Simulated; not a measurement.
AlN (honeycomb monolayer), computed twice by G0W0.

The cell holds 2 atoms: 1 Al and 1 N. Cell: a = 3.110 Å, b = 3.110 Å, c = 23.200 Å, α = 90.0°, β = 90.0°, γ = 120.0°. Vacuum lies along c.

```xyz
2
Lattice="3.1095 0.0000 0.0000 -1.5548 2.6929 0.0000 0.0000 0.0000 23.2000" Properties=species:S:1:pos:R:3
Al    0.0000    1.7953   11.6000
N     1.5548    0.8976   11.6000
```

The structure was relaxed with PBEsol-D3(BJ). The runs that relaxed it are not among those shown.

The first (start PBEsol, 6×6×1 mesh, 286 empty bands, screening to 75 eV, PAW set soft_1 files; 8 threads of Arm Neoverse V1, shared host) gave, on its mesh: starting gap 2.99 eV, G0W0 gap 5.38 eV, mean of 1 + 4πα/V (set by the cell height) 1.35, 27 s.

Q: The second changes empty bands from 286 to 115 and screening cutoff (eV) from 75.0 to 41. What does it give?

It gave: starting gap 2.99 eV, G0W0 gap 5.14 eV, mean of 1 + 4πα/V (set by the cell height) 1.35, 6.1 s. The G0W0 gap moves by −0.24 eV, +0.00 eV from the start and −0.24 eV from the correction. Σc changes by +0.24 eV at the valence top and +0.01 eV at the conduction bottom, and Σx − Vxc between them by +0.00 eV.

Limits: not at the basis limit; coarse mesh for a sheet.

[Paths, hosts, dates, memory and timing lines, banners, echoed tables and standing remarks are left out of the program output.]

[Logs are printed without paths, hosts, clocks, repeated set-up lines and the standing remarks that a program may print on its own settings, such as how far it seeks lower states.]

[Runs of the session that timed out or met a known fault of the program may be left out.]

[Cells called generated may have been cut or substituted from an entry of the Crystallography Open Database or the Materials Project.]

[Hosts, paths, dates, database ids (printed as entryN), source tags and the programs' standing remarks are cut or masked in the printed files.]
